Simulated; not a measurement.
Records of electronic-structure calculations.

Lattice dynamics of In3Sb (model cell, started as BiF3 type). The structure is cubic, space group Fm-3m (No. 225). The conventional cell has a = 7.473 Å, b = 7.473 Å, c = 7.473 Å, α = 90.00°, β = 90.00°, γ = 90.00°. Sb has 8 In at 3.24 Å nearest. In has 4 Sb at 3.24 Å and 4 In at 3.24 Å nearest. Nearest to In lie 8 In at 3.24 Å. Farther neighbours are not listed. The calculation used DFT PBEsol, scalar-relativistic, plane waves, PAW, with cutoff 420 eV, 8×8×8 k-mesh, 2×2×2 q-mesh, Methfessel-Paxton occupations, smearing width 0.15 eV in one of its runs. The space group after relaxation (within 0.01 Å) is Fm-3m, the volume per atom is 26.1 Å³ and the electronic character is no gap on this mesh. The highest optical mode at the zone centre (no LO-TO term) is 86.9 cm⁻¹, the lowest optical zone-centre mode is 57.0 cm⁻¹ and the lowest mode on the q mesh (acoustic modes at Γ apart) is -33.6 cm⁻¹. The highest frequency on the path or at a solved wavevector is 108 cm⁻¹ and for “imaginary modes on the 2×2×2 q mesh” the answer is yes. It took 5 runs, 2.5 min in all on 4 threads of Arm Neoverse V2, shared host (the runs of this entry). Modes are clearly imaginary (beyond 10i cm⁻¹) at 2 of the 3 irreducible wavevectors, most at q = (0, 0, -0.5) (33.6i cm⁻¹), so this structure is not a minimum of the energy. The optical modes at Γ span 57 to 87 cm⁻¹. The structure was built from a prototype and need not be the compound's stable phase. The program's warnings: eigensolver not converged, phonon interpolation lacks quadrupole term and vibrations at or below zero. With no gap, or one that is small against the smearing, the frequencies hang on the k mesh and the smearing, most of all near Kohn anomalies. Spin-orbit coupling is left out, which can matter for the heavy elements here. A phonon run warned that its eigensolver left some bands unconverged in a pass. The starting cell was built on a prototype and not taken from a measurement, so the phase need not exist. These are harmonic frequencies at zero temperature: anharmonic shifts, linewidths and thermal expansion are left out.

[Hosts, paths, dates, database ids (printed as entryN), source tags and the programs' standing remarks are cut or masked in the printed files.]
